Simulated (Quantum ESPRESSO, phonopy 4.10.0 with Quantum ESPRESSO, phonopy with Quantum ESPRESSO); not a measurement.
# C, 3 layers: zone-centre modes from displaced atoms

Is this structure of C, 3 layers stable at the zone centre?

Program: Quantum ESPRESSO 7.5. Level of theory: DFT PBE+D3(BJ), plane waves, GBRV ultrasoft pseudopotentials (first level). Results are calculated unless marked as measured.

Most raw output is cut from this account.

### 1. Set-up

The cell holds 6 atoms: 6 C. Cell: a = 2.460 Å, b = 2.460 Å, c = 21.700 Å, α = 90.0°, β = 90.0°, γ = 120.0°. Vacuum lies along c.

### 2. Relaxing the cell, Quantum ESPRESSO PBE+D3(BJ)

A level has its own equilibrium cell, which is sought here; levels that aren't relaxed below take the first one's cell. Plane waves with GBRV ultrasoft potentials: the basis doesn't move with the atoms and converges with the cutoff.

The input, relax.py:

```python
import os
import numpy as np
from ase.io import read, write
from ase.calculators.espresso import Espresso, EspressoProfile
from ase.constraints import FixSymmetry
from ase.optimize import BFGS
from ase.filters import FrechetCellFilter

def calculator(label):
    return Espresso(profile=EspressoProfile(command='mpirun -n 8 pw.x -nk 8', pseudo_dir=os.path.abspath('pseudo')), directory=label,
                    pseudopotentials={'C': 'C.upf'}, kpts=(12, 12, 1),
                    input_data=dict(ecutwfc=61.0, ecutrho=366.0, occupations='smearing', smearing='fd', degauss=0.00735, conv_thr=1e-10,
                                    mixing_beta=0.7, electron_maxstep=200, tprnfor=True, tstress=True, disk_io='none', vdw_corr='dft-d3', dftd3_version=4))

atoms = read('POSCAR')
atoms.set_constraint(FixSymmetry(atoms, symprec=1e-3))
atoms.calc = calculator('relax')
opt = BFGS(FrechetCellFilter(atoms, mask=[1, 1, 0, 0, 0, 1]), trajectory='relax.traj')
if not opt.run(fmax=0.002, steps=80):
    raise RuntimeError('relaxation not converged')
print('cell', atoms.cell.cellpar().round(4), 'volume per atom', round(atoms.get_volume() / len(atoms), 4))
```

The input, POSCAR:

```
C 
 1.0000000000000000
     1.2300000000000000   -2.1304224933097191    0.0000000000000000
     1.2300000000000000    2.1304224933097191    0.0000000000000000
     0.0000000000000000    0.0000000000000000   21.6999999999999993
 C  
   6
Direct
 -0.0000000000000000  0.0000000000000000  0.3456221198156682
  0.3333333333333333  0.6666666666666666  0.3456221198156682
 -0.0000000000000000  0.0000000000000000  0.5000000000000000
  0.6666666666666667  0.3333333333333334  0.5000000000000000
 -0.0000000000000000  0.0000000000000000  0.6543778801843317
  0.3333333333333333  0.6666666666666666  0.6543778801843317
```

Launch:

```console
$ python relax.py
```

Elapsed: 1.9 min, on 8 MPI ranks of Intel Xeon 6975P-C (Granite Rapids), shared host; 12 min of CPU time.

Step by step:

```tsv
step	energy less that of the first step (eV)	largest force (eV/Å)	volume (Å³)
1	0.0000	0.0184	113.73
2	-0.0006	0.0137	113.81
3	-0.0020	0.0178	114.20
4	-0.0020	0.0135	114.20
5	-0.0020	0.0154	114.21
6	-0.0020	0.0201	114.21
7	-0.0021	0.0348	114.22
8	-0.0022	0.0490	114.23
9	-0.0024	0.0601	114.23
10	-0.0027	0.0511	114.23
11	-0.0028	0.0230	114.22
12	-0.0028	0.0050	114.21
13	-0.0028	0.0002	114.21
```

```tsv
cell as run	before	after	change
a (Å)	2.460	2.465	+0.2 %
b (Å)	2.460	2.465	+0.2 %
```

The atoms that moved most (Å, along periodic axes as changes of fractional coordinates times the final cell, across vacuum about the mean position):

```tsv
atom	dx	dy	dz	length
C2	0.000	0.000	-0.054	0.054
C6	0.000	0.000	0.054	0.054
C5	0.000	0.000	0.054	0.054
C1	0.000	0.000	-0.054	0.054
```

Final coordinates:

```
C
1.0
     1.23259   -2.13491    0.00000
     1.23259    2.13491    0.00000
     0.00000    0.00000   21.70000
C
6
Direct
  0.00000 0.00000 0.34315
  0.33333 0.66667 0.34312
  0.00000 0.00000 0.50000
  0.66667 0.33333 0.50000
  0.00000 0.00000 0.65685
  0.33333 0.66667 0.65688
```

Worked out from the results:

* area per atom: 0.877 Å²

The cutoff is raised for this step, since the stress converges more slowly than the forces and a low one would shrink the cell.

### 3. Displaced cells, Quantum ESPRESSO PBE+D3(BJ) (own cell)

At the zone centre all cells move alike, so single atoms of the unit cell are moved, by 0.02 Å along the few directions that symmetry leaves unlike.

The input, forces.py:

```python
import os
import numpy as np
from ase.io import read, write
from ase.calculators.espresso import Espresso, EspressoProfile
from glob import glob

def calculator(label):
    return Espresso(profile=EspressoProfile(command='mpirun -n 8 pw.x -nk 8', pseudo_dir=os.path.abspath('pseudo')), directory=label,
                    pseudopotentials={'C': 'C.upf'}, kpts=(12, 12, 1),
                    input_data=dict(ecutwfc=45.0, ecutrho=270.0, occupations='smearing', smearing='fd', degauss=0.00735, conv_thr=1e-10,
                                    mixing_beta=0.7, electron_maxstep=200, tprnfor=True, tstress=False, disk_io='none', vdw_corr='dft-d3', dftd3_version=4))

forces = []
for name in sorted(glob('POSCAR-*')):
    atoms = read(name, format='vasp')
    atoms.calc = calculator(name.replace('POSCAR', 'disp'))
    forces.append(atoms.get_forces())
    print(name, 'energy', round(atoms.get_potential_energy(), 6), 'eV  largest force', round(float(abs(forces[-1]).max()), 5), 'eV/A', flush=True)
np.save('forces.npy', np.array(forces))
```

The input, POSCAR:

```
C 
 1.0000000000000000
     1.2325901063201368   -2.1349086890532014    0.0000000000000000
     1.2325901063201368    2.1349086890532014    0.0000000000000000
     0.0000000000000000    0.0000000000000000   21.6999999999999993
 C  
   6
Direct
 -0.0000000000000000  0.0000000000000000  0.3431461000000000
  0.3333333333333333  0.6666666666666666  0.3431226000000000
 -0.0000000000000000  0.0000000000000000  0.5000000000000000
  0.6666666666666666  0.3333333333333333  0.5000000000000000
 -0.0000000000000000  0.0000000000000000  0.6568539000000000
  0.3333333333333333  0.6666666666666666  0.6568773999999999
```

The input, displace.py:

```python
import phonopy
from phonopy.interface.calculator import read_crystal_structure, write_supercells_with_displacements

cell, info = read_crystal_structure('POSCAR', interface_mode='vasp')
ph = phonopy.Phonopy(cell, supercell_matrix=[1, 1, 1], primitive_matrix='P')
ph.generate_displacements(distance=0.02, is_diagonal=False)
write_supercells_with_displacements('vasp', ph.supercell, ph.supercells_with_displacements)
ph.save('phonopy_disp.yaml')
print(len(ph.supercells_with_displacements), 'displaced supercells of', len(ph.supercell), 'atoms')
```

Launch:

```console
$ python displace.py
$ python forces.py
```

Run time: 81 s. Hardware: 8 MPI ranks.

The largest force components lie between 0.34 and 0.93 eV/Å. The forces are taken at 45 Ry, well under the cutoff of the relaxation, so they carry a larger basis error.

### 4. From forces to phonons, Quantum ESPRESSO PBE+D3(BJ) (own cell)

Forces over shifts give the constants, symmetry fills in the rest, and the drift of the forces is removed so that the acoustic modes vanish at Γ.

The input, phonons.py:

```python
import numpy as np
import phonopy

ph = phonopy.load('phonopy_disp.yaml', produce_fc=False, is_nac=False)
f = np.load('forces.npy')
ph.forces = f - f.mean(axis=1, keepdims=True)
ph.produce_force_constants()
ph.symmetrize_force_constants()
ph.run_qpoints([[0, 0, 0]])
print('THz', np.round(ph.qpoints.frequencies[0], 3))
ph.set_irreps([0, 0, 0], degeneracy_tolerance=0.05)
ph.show_irreps()
```

Launch:

```console
$ python phonons.py
```

Worked out from the results:

| Item | Value |
| --- | --- |
| highest optical zone-centre mode (no LO-TO term) | 1552 cm⁻¹ |
| lowest optical zone-centre mode | 15.11 cm⁻¹ |

No LO-TO term; unit eigenvectors of the mass-weighted matrix. Modes at Γ:

```tsv
mode	frequency (cm⁻¹)
1	0.0
2	0.0
3	0.0
4	15.1
5	15.1
6	28.3
7	28.3
8	57.4
9	97.1
10	870.6
11	873.5
12	874.1
13	1530.6
14	1530.6
15	1530.7
16	1530.7
17	1551.9
18	1551.9
```

Displacements in mode 4 (15.1 cm⁻¹), the largest set to 1:
```
C1  -0.24 -1.00  0.00
C2  -0.24 -1.00  0.00
C3   0.00  0.00  0.00
C4   0.00  0.00  0.00
C5   0.24  1.00  0.00
C6   0.24  1.00  0.00
```

Displacements in mode 15 (1530.7 cm⁻¹), the largest set to 1:
```
C1   1.00  0.00  0.00
C2  -1.00  0.00  0.00
C3   0.00  0.00  0.00
C4   0.00  0.00  0.00
C5  -1.00  0.00  0.00
C6   1.00  0.00  0.00
```

The lowest optical mode at Γ lies at 15 cm⁻¹. The 6 lowest optical modes, in which whole layers slide or breathe, lie at 15, 28, 57 and 97 cm⁻¹.

### 5. The level's own cell, Quantum ESPRESSO LDA

The potential files change with the level, under the same file names as before.

This step: DFT LDA, plane waves, GBRV ultrasoft pseudopotentials (Quantum ESPRESSO 7.5).

relax.py, as its differences from that of step 2:

```diff
@@ -12,3 +12,3 @@
                     input_data=dict(ecutwfc=61.0, ecutrho=366.0, occupations='smearing', smearing='fd', degauss=0.00735, conv_thr=1e-10,
-                                    mixing_beta=0.7, electron_maxstep=200, tprnfor=True, tstress=True, disk_io='none', vdw_corr='dft-d3', dftd3_version=4))
+                                    mixing_beta=0.7, electron_maxstep=200, tprnfor=True, tstress=True, disk_io='none'))
```

POSCAR is that of step 3.

Launch:

```console
$ python relax.py
```

The job ended after 85 s (8 MPI ranks; 9.7 min of CPU time).

Step by step:

```tsv
step	energy less that of the first step (eV)	largest force (eV/Å)	volume (Å³)
1	0.0000	0.0112	114.21
2	-0.0087	0.0107	113.89
3	-0.0289	0.0118	112.25
4	-0.0289	0.0111	112.29
5	-0.0289	0.0106	112.30
6	-0.0290	0.0140	112.34
7	-0.0291	0.0189	112.39
8	-0.0293	0.0270	112.46
9	-0.0300	0.0337	112.52
10	-0.0306	0.0297	112.48
11	-0.0308	0.0157	112.37
12	-0.0308	0.0033	112.29
13	-0.0309	0.0008	112.28
```

```tsv
cell as run	before	after	change
a (Å)	2.465	2.444	-0.8 %
b (Å)	2.465	2.444	-0.8 %
```

The atoms that moved most (Å, along periodic axes as changes of fractional coordinates times the final cell, across vacuum about the mean position):

```tsv
atom	dx	dy	dz	length
C1	0.000	0.000	0.087	0.087
C5	0.000	0.000	-0.087	0.087
C2	0.000	0.000	0.087	0.087
C6	0.000	0.000	-0.087	0.087
```

The relaxed structure:

```xyz
6
Lattice="1.2221 -2.1168 0.0000 1.2221 2.1168 0.0000 0.0000 0.0000 21.7000" Properties=species:S:1:pos:R:3
C     0.0000    0.0000    7.5337
C     1.2221    0.7056    7.5331
C     0.0000    0.0000   10.8500
C     1.2221   -0.7056   10.8500
C     0.0000    0.0000   14.1663
C     1.2221    0.7056   14.1669
```

Numbers from this step:

- area per atom: 0.862 Å²

The cutoff is raised for this step, since the stress converges more slowly than the forces and a low one would shrink the cell.

### 6. Forces on displaced atoms, Quantum ESPRESSO LDA (own cell)

forces.py, as its differences from that of step 3:

```diff
@@ -10,3 +10,3 @@
                     input_data=dict(ecutwfc=45.0, ecutrho=270.0, occupations='smearing', smearing='fd', degauss=0.00735, conv_thr=1e-10,
-                                    mixing_beta=0.7, electron_maxstep=200, tprnfor=True, tstress=False, disk_io='none', vdw_corr='dft-d3', dftd3_version=4))
+                                    mixing_beta=0.7, electron_maxstep=200, tprnfor=True, tstress=False, disk_io='none'))
```

The input, POSCAR:

```
C 
 1.0000000000000000
     1.2221468927505590   -2.1168205125563997    0.0000000000000000
     1.2221468927505590    2.1168205125563997    0.0000000000000000
     0.0000000000000000    0.0000000000000000   21.6999999999999993
 C  
   6
Direct
 -0.0000000000000000  0.0000000000000000  0.3471749000000000
  0.3333333333333333  0.6666666666666667  0.3471458000000000
 -0.0000000000000000  0.0000000000000000  0.5000000000000000
  0.6666666666666667  0.3333333333333335  0.5000000000000000
 -0.0000000000000000  0.0000000000000000  0.6528251000000000
  0.3333333333333333  0.6666666666666667  0.6528542000000001
```

displace.py is that of step 3.

Launch:

```console
$ python displace.py
$ python forces.py
```

The job ended after 57 s (8 MPI ranks; 7.2 min of CPU time).

The largest force components lie between 0.35 and 0.99 eV/Å. The forces are taken at 45 Ry, well under the cutoff of the relaxation, so they carry a larger basis error.

### 7. From forces to phonons, Quantum ESPRESSO LDA (own cell)

phonons.py is that of step 4.

Launch:

```console
$ python phonons.py
```

Worked out from the results:

| Quantity | Value |
| --- | --- |
| highest optical zone-centre mode (no LO-TO term) | 1594 cm⁻¹ |
| lowest optical zone-centre mode | 16.7 cm⁻¹ |

No LO-TO term; unit eigenvectors of the mass-weighted matrix. Modes at Γ:

```tsv
mode	frequency (cm⁻¹)
1	0.0
2	0.0
3	0.0
4	16.7
5	16.7
6	33.1
7	33.1
8	58.1
9	97.5
10	888.4
11	894.6
12	895.1
13	1569.1
14	1569.1
15	1569.3
16	1569.3
17	1593.9
18	1593.9
```

The highest optical mode goes from 1552 cm⁻¹ in the first level to 1594 cm⁻¹, in a cell 1.7 % smaller, which alone would push it that way. The 6 lowest optical modes, in which whole layers slide or breathe, lie at 17, 33, 58 and 97 cm⁻¹.

### 8. The two compared: Quantum ESPRESSO PBE+D3(BJ) GBRV ultrasoft 45 (own cell) and Quantum ESPRESSO LDA GBRV ultrasoft 45 (own cell)

Modes are matched by rank at each shared wavevector, so modes of unlike symmetry can be paired where their order differs.

Worked out from the results:

- root-mean-square difference: 26.74 cm⁻¹
- largest difference: 41.98 cm⁻¹

The 12 of 15 modes that differ most. Frequencies side by side:

```tsv
q (reciprocal lattice)	mode	Quantum ESPRESSO PBE+D3(BJ) GBRV ultrasoft 45 (own cell) (cm⁻¹)	Quantum ESPRESSO LDA GBRV ultrasoft 45 (own cell) (cm⁻¹)
0 0 0	4	15.11	16.7
0 0 0	6	28.27	33.12
0 0 0	7	28.27	33.12
0 0 0	10	870.6	888.4
0 0 0	11	873.5	894.6
0 0 0	12	874.1	895.1
0 0 0	13	1531	1569
0 0 0	14	1531	1569
0 0 0	15	1531	1569
0 0 0	16	1531	1569
0 0 0	17	1552	1594
0 0 0	18	1552	1594
```

The largest difference on the solved modes is 42.0 cm⁻¹, 2.7 % of the first level's highest frequency, between 1552 and 1594 cm⁻¹ as paired by rank.

### 9. Relaxing the cell, Quantum ESPRESSO PBEsol

The potential files change with the level, under the same file names as before.

This step: DFT PBEsol, plane waves, GBRV ultrasoft pseudopotentials (Quantum ESPRESSO 7.5).

relax.py is that of step 5.

The input, POSCAR:

```
C 
 1.0000000000000000
     1.2325901063201368   -2.1349086890532014    0.0000000000000000
     1.2325901063201368    2.1349086890532014    0.0000000000000000
     0.0000000000000000    0.0000000000000000   21.6999999999999993
 C  
   6
Direct
 -0.0000000000000000  0.0000000000000000  0.3431461000000000
  0.3333333333333333  0.6666666666666666  0.3431226000000000
 -0.0000000000000000  0.0000000000000000  0.5000000000000000
  0.6666666666666666  0.3333333333333333  0.5000000000000000
 -0.0000000000000000  0.0000000000000000  0.6568539000000000
  0.3333333333333333  0.6666666666666666  0.6568773999999999
```

Launch:

```console
$ python relax.py
```

The job ended after 69 s (8 MPI ranks; 8.8 min of CPU time).

Relaxation path:

```tsv
step	energy less that of the first step (eV)	largest force (eV/Å)	volume (Å³)
1	0.0000	0.0159	114.21
2	-0.0007	0.0157	114.12
3	-0.0024	0.0157	113.64
4	-0.0024	0.0155	113.65
5	-0.0055	0.0522	113.85
6	-0.0069	0.0549	113.82
7	-0.0077	0.0324	113.71
8	-0.0078	0.0107	113.67
9	-0.0078	0.0029	113.67
10	-0.0078	0.0005	113.67
```

```tsv
cell as run	before	after	change
a (Å)	2.465	2.459	-0.2 %
b (Å)	2.465	2.459	-0.2 %
```

The atoms that moved most (Å, along periodic axes as changes of fractional coordinates times the final cell, across vacuum about the mean position):

```tsv
atom	dx	dy	dz	length
C1	0.000	0.000	-0.220	0.220
C5	0.000	0.000	0.220	0.220
C6	0.000	0.000	0.220	0.220
C2	0.000	0.000	-0.220	0.220
```

Final coordinates:

```
C
1.0
     1.22969   -2.12988    0.00000
     1.22969    2.12988    0.00000
     0.00000    0.00000   21.70000
C
6
Direct
  0.00000 0.00000 0.33301
  0.33333 0.66667 0.33300
  0.00000 0.00000 0.50000
  0.66667 0.33333 0.50000
  0.00000 0.00000 0.66699
  0.33333 0.66667 0.66700
```

Worked out from the results:

```
area per atom : 0.873 Å²
```

The cutoff is raised for this step, since the stress converges more slowly than the forces and a low one would shrink the cell.

### 10. Displaced cells, Quantum ESPRESSO PBEsol (own cell)

forces.py is that of step 6.

The input, POSCAR:

```
C 
 1.0000000000000000
     1.2296871188758809   -2.1298805673060159    0.0000000000000000
     1.2296871188758809    2.1298805673060159    0.0000000000000000
     0.0000000000000000    0.0000000000000000   21.6999999999999993
 C  
   6
Direct
 -0.0000000000000000  0.0000000000000000  0.3330090000000000
  0.3333333333333334  0.6666666666666666  0.3329968000000000
 -0.0000000000000000  0.0000000000000000  0.5000000000000000
  0.6666666666666666  0.3333333333333334  0.5000000000000000
 -0.0000000000000000  0.0000000000000000  0.6669910000000000
  0.3333333333333334  0.6666666666666666  0.6670032000000000
```

displace.py is that of step 6.

Launch:

```console
$ python displace.py
$ python forces.py
```

Wall time 64 s (8 MPI ranks).

The largest force components lie between 0.34 and 0.94 eV/Å. The forces are taken at 45 Ry, well under the cutoff of the relaxation, so they carry a larger basis error.

### 11. From forces to phonons, Quantum ESPRESSO PBEsol (own cell)

phonons.py is that of step 7.

Launch:

```console
$ python phonons.py
```

Numbers from this step:

```
highest optical zone-centre mode (no LO-TO term) : 1558 cm⁻¹
lowest optical zone-centre mode                  : 10.9 cm⁻¹
```

No LO-TO term; unit eigenvectors of the mass-weighted matrix. Modes at Γ:

```tsv
mode	frequency (cm⁻¹)
1	0.0
2	0.0
3	0.0
4	10.9
5	10.9
6	20.5
7	20.5
8	29.5
9	46.2
10	874.2
11	876.7
12	876.8
13	1542.5
14	1542.5
15	1542.5
16	1542.5
17	1557.5
18	1557.5
```

The highest optical mode goes from 1552 cm⁻¹ in the first level to 1558 cm⁻¹, in a cell 0.5 % smaller, which alone would push it that way. The 6 lowest optical modes, in which whole layers slide or breathe, lie at 11, 21, 30 and 46 cm⁻¹.

### 12. The two compared: Quantum ESPRESSO PBE+D3(BJ) GBRV ultrasoft 45 (own cell) and Quantum ESPRESSO PBEsol GBRV ultrasoft 45 (own cell)

Modes are paired by rank here, not by symmetry.

Worked out from the results:

```
root-mean-square difference : 16.69 cm⁻¹
largest difference          : 50.87 cm⁻¹
```

The 12 of 15 modes that differ most. Frequencies side by side:

```tsv
q (reciprocal lattice)	mode	Quantum ESPRESSO PBE+D3(BJ) GBRV ultrasoft 45 (own cell) (cm⁻¹)	Quantum ESPRESSO PBEsol GBRV ultrasoft 45 (own cell) (cm⁻¹)
0 0 0	4	15.11	10.9
0 0 0	5	15.11	10.9
0 0 0	6	28.27	20.52
0 0 0	7	28.27	20.52
0 0 0	8	57.43	29.54
0 0 0	9	97.07	46.2
0 0 0	13	1531	1542
0 0 0	14	1531	1542
0 0 0	15	1531	1543
0 0 0	16	1531	1543
0 0 0	17	1552	1558
0 0 0	18	1552	1558
```

The largest difference on the solved modes is 50.9 cm⁻¹, 3.3 % of the first level's highest frequency, between 97 and 46 cm⁻¹ as paired by rank.

### 13. The ladder

Results and cost are set side by side.

Optical modes at the zone centre, no LO-TO term; the CPU times of displaced-cell rows hold their relaxation where they had one. Levels:

```tsv
level	volume (Å³/atom)	highest (cm⁻¹)	median (cm⁻¹)	lowest optical (cm⁻¹)	imaginary modes	CPU time (s)
Quantum ESPRESSO PBE+D3(BJ) GBRV ultrasoft 45 (own cell)	19.03	1552	873.5	15.1	0	1222
Quantum ESPRESSO LDA GBRV ultrasoft 45 (own cell)	18.71	1594	894.6	16.7	0	1012
Quantum ESPRESSO PBEsol GBRV ultrasoft 45 (own cell)	18.95	1558	876.7	10.9	0	1009
```

The highest mode spans 1551.9 to 1593.9 cm⁻¹ over the rows.

### 14. Outcome

```yaml
space_group_after_relaxation: P-6m2
highest_and_lowest_optical_mode_quantum_espresso_pbe_d3_bj_gbrv_ultrasoft_45_own_cell: 1552 and 15 cm⁻¹
highest_and_lowest_optical_mode_quantum_espresso_lda_gbrv_ultrasoft_45_own_cell: 1594 and 17 cm⁻¹
highest_and_lowest_optical_mode_quantum_espresso_pbesol_gbrv_ultrasoft_45_own_cell: 1558 and 11 cm⁻¹
highest_optical_zone_centre_mode_no_lo_to_term_first_level: 1552 cm⁻¹
```

In words: With Quantum ESPRESSO PBE+D3(BJ) the optical modes of C at the zone centre run from 15 to 1552 cm⁻¹, so it is stable at Γ. Each in its own relaxed cell, Quantum ESPRESSO PBEsol GBRV ultrasoft 45 misses Quantum ESPRESSO PBE+D3(BJ) GBRV ultrasoft 45 by 1.1 %, and Quantum ESPRESSO LDA GBRV ultrasoft 45, the farthest, misses it by 1.7 % of its highest frequency (root mean square). The rigid-layer modes lie at 15, 28, 57 and 97 cm⁻¹ with PBE+D3(BJ); 17, 33, 58 and 97 cm⁻¹ with LDA; 11, 21, 30 and 46 cm⁻¹ with PBEsol. Quantum ESPRESSO LDA GBRV ultrasoft 45 (own cell) and Quantum ESPRESSO PBEsol GBRV ultrasoft 45 (own cell) stand 1.7 % apart by the same measure. Where modes are paired by rank, a crossing of modes can hide larger changes than these shares show. No row of the table has an imaginary mode at the zone centre; other wavevectors were not solved. These are harmonic frequencies at zero temperature: anharmonic shifts and linewidths and thermal expansion are left out. The sheet is repeated along c with vacuum between and no cut of the Coulomb interaction. In a metal the frequencies hang on the k mesh and the smearing, most of all near Kohn anomalies. The slab follows the bulk's usual stacking. Volumes include the vacuum, so their changes are changes of area. Without a dispersion term the binding between layers is left to the functional's own error: LDA binds by chance, gradient-corrected functionals hardly bind.

[Host names and launcher messages were left out of these logs when they were recorded.]

[Logs are printed without paths, hosts, clocks, repeated set-up lines and the standing remarks that a program may print on its own settings, such as how far it seeks lower states.]

[Hosts, paths, dates, database ids (printed as entryN), source tags and the programs' standing remarks are cut or masked in the printed files.]
